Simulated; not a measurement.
Entries from a set of simulations; values are calculated unless marked as measured.

```
! title: 1T-ZnBr2 bilayer (AA) in a perpendicular field
! method: plane-wave DFT, PBE-D3(BJ), built-in PAW (and 11 further levels or steps)
! program: unnamed code
! settings of one run: cutoff 420 eV, 18×18×1 k-mesh, smearing width 0.05 eV, 2 layers, stack 1T-ZnBr2 bilayer (AA), PAW set soft 2
! cost: 19 runs, 4.8 min in all on 4 threads of AMD EPYC 9R14 (Zen 4), shared host (the runs of this entry)
! notes: The program’s warnings: xc potential rough in thin density. Across the functionals the thickness runs from 8.93 to 9.27 Å; those runs use a coarser k-mesh, so they are to be compared with each other. Semilocal functionals give gaps that are too small, and excitons are not included. Spin-orbit coupling is left out.
! gap without field: 3.39 eV
! ionisation energy, upper face: 6.97 eV
! electron affinity, upper face: 3.57 eV
! equivalent conductor thickness, atoms held: 9.19 Å
! equivalent conductor thickness, atoms relaxed: 9.83 Å
! equivalent conductor thickness, LDA: 9.27 Å
! equivalent conductor thickness, PBE: 9.19 Å
! equivalent conductor thickness, r2SCAN: 8.98 Å
! equivalent conductor thickness, HSE06: 8.93 Å
CELL_PARAMETERS angstrom
3.74452 0.00000 0.00000
-1.87226 3.24285 0.00000
0.00000 0.00000 27.22230
ATOMIC_POSITIONS crystal
Br 0.66667 0.33333 0.33061
Zn 0.00000 0.00000 0.38542
Br 0.33333 0.66667 0.44006
Br 0.66667 0.33333 0.55994
Zn 0.00000 0.00000 0.61458
Br 0.33333 0.66667 0.66939
```

[Logs are printed without paths, hosts, clocks, repeated set-up lines and the standing remarks that a program may print on its own settings, such as how far it seeks lower states.]

[Hosts, paths, dates, database ids (printed as entryN), source tags and the programs' standing remarks are cut or masked in the printed files.]

[Maps of the electrostatic potential energy from the program leave out the sawtooth potential of an applied field or a dipole correction, so their vacuum need not be flat; planar profiles and work functions include it.]
